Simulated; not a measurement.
Entries from a set of simulations; values are calculated unless marked as measured. Some values are withheld and marked by numbers in brackets.

**Vibrations at Mg_Zn in ZnO (P6_3mc)**

The cell holds 72 atoms: 35 Zn, 36 O and 1 Mg. Cell: a = 9.840 Å, b = 9.840 Å, c = 10.588 Å, α = 90.0°, β = 90.0°, γ = 120.0°. It derives from ZnO (space group P6_3mc). Nearest the centre at fractional (0.444, 0.556, 0.001): Mg34 at 0.01 Å, O35 at 1.98 Å, O48 at 1.99 Å, O16 at 1.99 Å, O40 at 1.99 Å, Zn41 at 3.25 Å, Zn9 at 3.25 Å, Zn33 at 3.25 Å.

* method: plane-wave PAW DFT, PBE; finite-displacement force constants among the atoms nearest to a defect, the others at rest; PAW set soft_1
* program: unnamed code
* settings: cutoff 420 eV, 1×1×1 k-mesh, smearing width 0.01 eV, host energy dense -1943.43 eV/atom, host miss at planned k 0.0303504 eV/atom, planned k 1x1x1 Gamma-centred, sites displaced 5, PAW set soft 1, cell from the host's, relaxed in a run of its own
* cost: 1 run, 6 min in all on 4 threads of Arm Neoverse V1, shared host (the runs of this entry)
* notes: One k-point samples the zone, so gaps and level spacings can miss the band edges. The program’s warnings: near symmetry operation missed by atoms. Limits: harmonic modes at zero temperature, the far atoms held, one cell of 72 atoms sampled at the zone centre, and PBE’s own bond lengths, which move frequencies by a few per cent.
* atoms displaced: 5
* highest modes: 508 (2 modes), 498, 488, 454 (2 modes) cm⁻¹
* highest mode lies on: [1]

**Question.** What are the withheld values?

[1] highest mode lies on (MgZn35O36 (Mg_Zn)): 3 O atoms, share 0.62. The highest mode among the displaced atoms lies at 508 cm⁻¹, with a share of 0.62 on 3 O atoms.

[Hosts, paths, dates, database ids (printed as entryN), source tags and the programs' standing remarks are cut or masked in the printed files.]
